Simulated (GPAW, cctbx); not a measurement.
# How far are the atoms of Ag2SnI6 from free atoms?

Question: by how much does bonding change the X-ray structure factors of Ag2SnI6, how firmly does DFT give the change, and what does a routine refinement make of it?

The start was made by putting kin elements into a known structure type; the compound need not exist, or be stable, in this form. All numbers below are calculated.

## Step 1: Relax the structure

The density hangs on the geometry, so cell and atoms are relaxed first, with the symmetry held. The cutoff is set higher than for the density because stress converges slowly with plane waves.

Settings: GPAW 26.7.0, PBE, 570 eV, 3×3×3 k-points, Fermi–Dirac width 0.05 eV, BFGS to 0.03 eV/Å.

```text
cell
1.0
     0.000000000    5.538500000    5.538500000
     5.538500000    0.000000000    5.538500000
     5.538500000    5.538500000    0.000000000
I Sn Ag
6 1 2
Direct
0.758200000 0.758200000 0.241800000
0.241800000 0.241800000 0.758200000
0.758200000 0.241800000 0.758200000
0.241800000 0.758200000 0.758200000
0.241800000 0.758200000 0.241800000
0.758200000 0.241800000 0.241800000
0.000000000 0.000000000 0.000000000
0.750000000 0.750000000 0.750000000
0.250000000 0.250000000 0.250000000
```

```console
$ OMP_NUM_THREADS=1 mpirun -n 4 gpaw python run.py > gpaw.log
```

```text
BFGS:    0      -16.785975        1.916124
BFGS:    1      -17.108365        1.457153
BFGS:    2      -17.636646        0.316720
BFGS:    3      -17.665095        0.211286
...
BFGS:    8      -17.705636        0.140881
BFGS:    9      -17.712923        0.052913
BFGS:   10      -17.713905        0.008443
cell  8.0508 8.0508 8.0508  60.00 60.00 60.00
volume 368.981 A^3, largest force 0.007 eV/A, largest stress 0.03 GPa
```

After 10 steps the volume has changed by +8.6 % and the energy by -0.928 eV; the largest stress left is 0.03 GPa. It took 4.2 min on 4 cores of Arm Neoverse V1 (shared host), peak memory 1.9 GiB.

Relaxed structure: Fm-3m (no. 225), a = 11.3856 Å, b = 11.3856 Å, c = 11.3856 Å, α = 90.00°, β = 90.00°, γ = 90.00°.

```csv
atom,mult.,x,y,z
I1,24,0,0,0.7482
Sn1,4,0,0,0
Ag1,8,1/4,1/4,3/4
```

## Step 2: Density and charge transfer

X-rays see the whole electron density, so the PAW density is rebuilt with its core regions. Subtracting spherical free atoms from the same code cancels the cores and leaves the deformation density Δρ, the part due to bonding.

Settings: PBE, 450 eV, 3×3×3 k-points, Fermi–Dirac width 0.05 eV; primitive cell of 9 atoms.

```console
$ OMP_NUM_THREADS=1 mpirun -n 4 gpaw python run.py > gpaw.log
```

```text
|iter:   1|       0s |  -18.711556 | -0.36 |       |
|iter:   2|       2s |  -18.514658 | -2.17 | -1.32 |
|iter:   3|       3s |  -17.903759 | -1.89 | -1.36 |
...
|iter:   8|      11s |  -17.644115c| -6.08 | -3.66 |
|iter:   9|      12s |  -17.644118c| -7.13 | -4.32c|
|iter:  10|      14s |  -17.644118c| -7.87c| -4.86c|
```

```text
grid (80, 80, 80)  electrons 462.000  moved by bonding 1.675 e
deformation density beyond 0.5 A of the nuclei: max 0.073, min -0.070 e/A^3
atom        x       y       z   Voronoi charge  moment
I 1    0.7482  0.7482  0.2518     -0.175       0.00
I 2    0.2518  0.2518  0.7482     -0.175       0.00
I 3    0.7482  0.2518  0.7482     -0.175       0.00
I 4    0.2518  0.7482  0.7482     -0.175       0.00
I 5    0.2518  0.7482  0.2518     -0.175       0.00
I 6    0.7482  0.2518  0.2518     -0.175       0.00
Sn7    0.0000  0.0000  0.0000      0.236       0.00
Ag8    0.7500  0.7500  0.7500      0.406       0.00
Ag9    0.2500  0.2500  0.2500      0.406       0.00
mean inner potential of superposed free atoms 12.098 V
total magnetic moment 0.000 muB
```

Deformation density in a plane through the shortest contact of the I atom at the origin, in 0.01 e/Å³ (clipped at ±99); x from -1.6 to 4.5 Å, y from 2.4 down to -2.4 Å:

```text
  1   1   0   0   0   0   0   0   1   0  -3   1  -3   0   1   0
  0   0   0   0   0   0   0   0   0   1   0  -1   0   1   0   0
  0   0   0   1   1   1   0   0   0   2   5   7   5   2   0   0
  0   0   0   2   2   1   0   0   0   0   2   4   2   0   0   0
  0  -1   0   2   2   0   0   2   0  -3  -5  -3  -5  -4   0   2
 -1  -2  -2   0   .  -2  -1   5   3  -5   0   .   0  -5   2   5
 -1  -3  -2   .   .   .  -2   7   4  -3   .   .   .  -3   4   7
 -1  -2  -2   0   .  -2  -1   5   3  -5   0   .   0  -5   2   5
 -1  -1   0   2   2   0   0   2   0  -3  -5  -3  -5  -4   0   2
  0   0   0   2   2   1   0   0   0   0   2   4   2   0   0   0
  0   0   0   1   1   1   0   0   0   2   5   7   5   2   0   0
  0   0   0   0   0   0   0   0   0   1   0  -1   0   1   0   0
  1   1   0   0   0   0   0   0   1   0  -3   1  -3   0   1   1
```

Atoms in or within 0.15 Å of the plane: I (0.0, 0.0), Sn (2.9, 0.0) Å. Dots mark points within about 0.45 Å of a nucleus; large values next to them are atomic features.

I gains most (-0.18 e) and Ag loses most (+0.41 e), as electronegativity suggests. Such charges fall far short of formal ones, since overlapping free atoms already put density on their neighbours. Along the shortest contact from the I atom at the map's origin, I–Sn at 2.87 Å, Δρ is +0.07 e/Å³ at the midpoint: a modest build-up. Point values carry grid noise of about 0.01 e/Å³. The run needed 10 iterations, 25 s.

## Step 3: Structure factors

The Fourier components of Δρ, added to those of the free atoms, give the static X-ray structure factors; the Mott–Bethe relation turns them into the Fourier components V of the potential that fast electrons feel.

```text
static structure factors of the conventional cell: F in electrons, V (Mott-Bethe) in volts
   h  k  l      d  |F| table  |F| free   |F| DFT   change   |V| free  |V| DFT  change %
   1  1  1  6.5735   177.483   177.500   177.485   -0.015     1.142    1.145      0.2
   0  2  0  5.6928   231.076   231.201   232.564    1.362     1.701    1.564     -8.1
   0  2  2  4.0254   140.942   140.643   137.761   -2.882     0.582    0.727     24.9
   1  3  1  3.4329   178.348   178.414   178.291   -0.124     0.961    0.965      0.5
   2  2  2  3.2867  1248.642  1248.784  1249.559    0.775     6.673    6.647     -0.4
   0  4  0  2.8464  1538.252  1538.422  1538.422    0.000     7.779    7.779     -0.0
   1  3  3  2.6120   182.098   182.114   181.443   -0.671     0.873    0.887      1.6
   0  4  2  2.5459   195.409   196.228   196.088   -0.140     1.036    1.039      0.3
   2  4  2  2.3241   124.402   123.556   124.529    0.973     0.474    0.457     -3.4
   3  3  3  2.1912   186.847   186.828   185.886   -0.942     0.822    0.836      1.7
   1  5  1  2.1912   129.730   129.671   129.669   -0.002     0.562    0.562      0.0
   0  4  4  2.0127  1377.813  1377.845  1377.589   -0.256     5.904    5.908      0.1
   1  5  3  1.9245   137.461   137.388   137.026   -0.362     0.559    0.564      0.7
   2  4  4  1.8976   179.660   180.176   179.194   -0.982     0.750    0.761      1.5
```

The largest X-ray change is -2.88 e on 022, 2.0 % of |F|. For electrons V goes as (Z − F)/g², so a change of F counts against Z − F, which is small at low angle and wherever the atoms' terms cancel: |V| of 022 moves by +24.9 % (0.58 to 0.73 V) against -2.0 % in |F|. The last three rows still change by up to 0.98 e; the table stops while the angles are still low. The tabulated Hartree–Fock atoms differ from the free DFT atoms by up to 0.85 e, so the choice of reference atom matters too.

## Step 4: Which functional?

The same geometry is run with other functionals, to see whether the bonding signal is larger than the spread between approximations. Free atoms are LDA for LDA and PBE otherwise. Any other changed setting is in the row's label.

| run | ΔF 022 (e) | ΔF 020 (e) | ΔF 242 (e) | q(I) (e) | moved (e) | time |
| --- | --- | --- | --- | --- | --- | --- |
| PBE | -2.882 | +1.362 | +0.973 | -0.175 | 1.675 | 25 s |
| LDA | -2.655 | +1.091 | +0.786 | -0.154 | 1.528 | 23 s |
| revPBE | -2.972 | +1.505 | +1.135 | -0.187 | 1.810 | 26 s |

At the base's settings ΔF(022) spans -2.972 to -2.655 e, a spread of 11 % of the PBE value; over the three listed reflections the spread is at most 36 %, so the sign holds and the size hangs on the functional. Times are from shared hosts.

## Step 5: What a spherical-atom refinement makes of it

Routine crystallography fits spherical atoms. To see the bias, intensities are simulated from tabulated atoms plus the DFT change ΔF, so that bonding alone can misfit (12338 reflections of the full sphere, merged to the counts below, to 0.5 Å, 1.5 % proportional noise plus counting noise, assumed isotropic U as listed, Δρ smeared by the mean U) and refined with cctbx over different ranges.

| range | data | R1 | GooF | U I1 (true 0.0055) | U Sn1 (true 0.0057) | U Ag1 (true 0.0058) | largest shift (Å) | Δρ max, min (e/Å³) |
| --- | --- | --- | --- | --- | --- | --- | --- | --- |
| all data | 364 | 0.0037 | 1.01 | 0.0055 | 0.0057 | 0.0058 | 0.0000 | 0.22, -0.36 |
| low resolution, d > 0.84 | 95 | 0.0031 | 1.20 | 0.0056 | 0.0056 | 0.0058 | 0.0001 | 0.19, -0.11 |
| high order, d < 0.75 | 237 | 0.0041 | 0.91 | 0.0055 | 0.0057 | 0.0058 | 0.0000 | 0.15, -0.30 |
| occupancies free, d > 0.7 | 152 | 0.0033 | 1.15 | 0.0055 | 0.0058 | 0.0059 | 0.0000 | 0.20, -0.15 |

With all data GooF is 1.01, so at this noise the bonding hardly shows; the top residual peak, near noise level, lies 0.81 Å from I and 3.47 Å from I. No U is off by more than 3 s.u. at low resolution. With I1 held at 1 and the scale free, the other occupancies refine to Sn1 1.001(0.002) and Ag1 1.001(0.001), within three s.u. of full.

## Step 6: Answer

Bonding moves 1.68 e in the primitive cell of Ag2SnI6 and changes the structure factors of the conventional cell in the table above by at most 2.88 e (022, 2.0 %). The shortest bond, I–Sn, has Δρ = +0.07 e/Å³ at its midpoint. At the base's settings ΔF(022) spans -2.972 to -2.655 e, a spread of 11 % of the PBE value; over the three listed reflections the spread is at most 36 %, so the sign holds and the size hangs on the functional. With all data GooF is 1.01, so at this noise the bonding hardly shows. Limits: static density, frozen cores, no spin–orbit coupling.

[Outputs are excerpts: Python notices, other lines and further rows are left out; steps that failed or that the build refused (PBEsol, TPSS) are not shown.]

[Logs are printed without paths, hosts, clocks, repeated set-up lines and the standing remarks that a program may print on its own settings, such as how far it seeks lower states.]
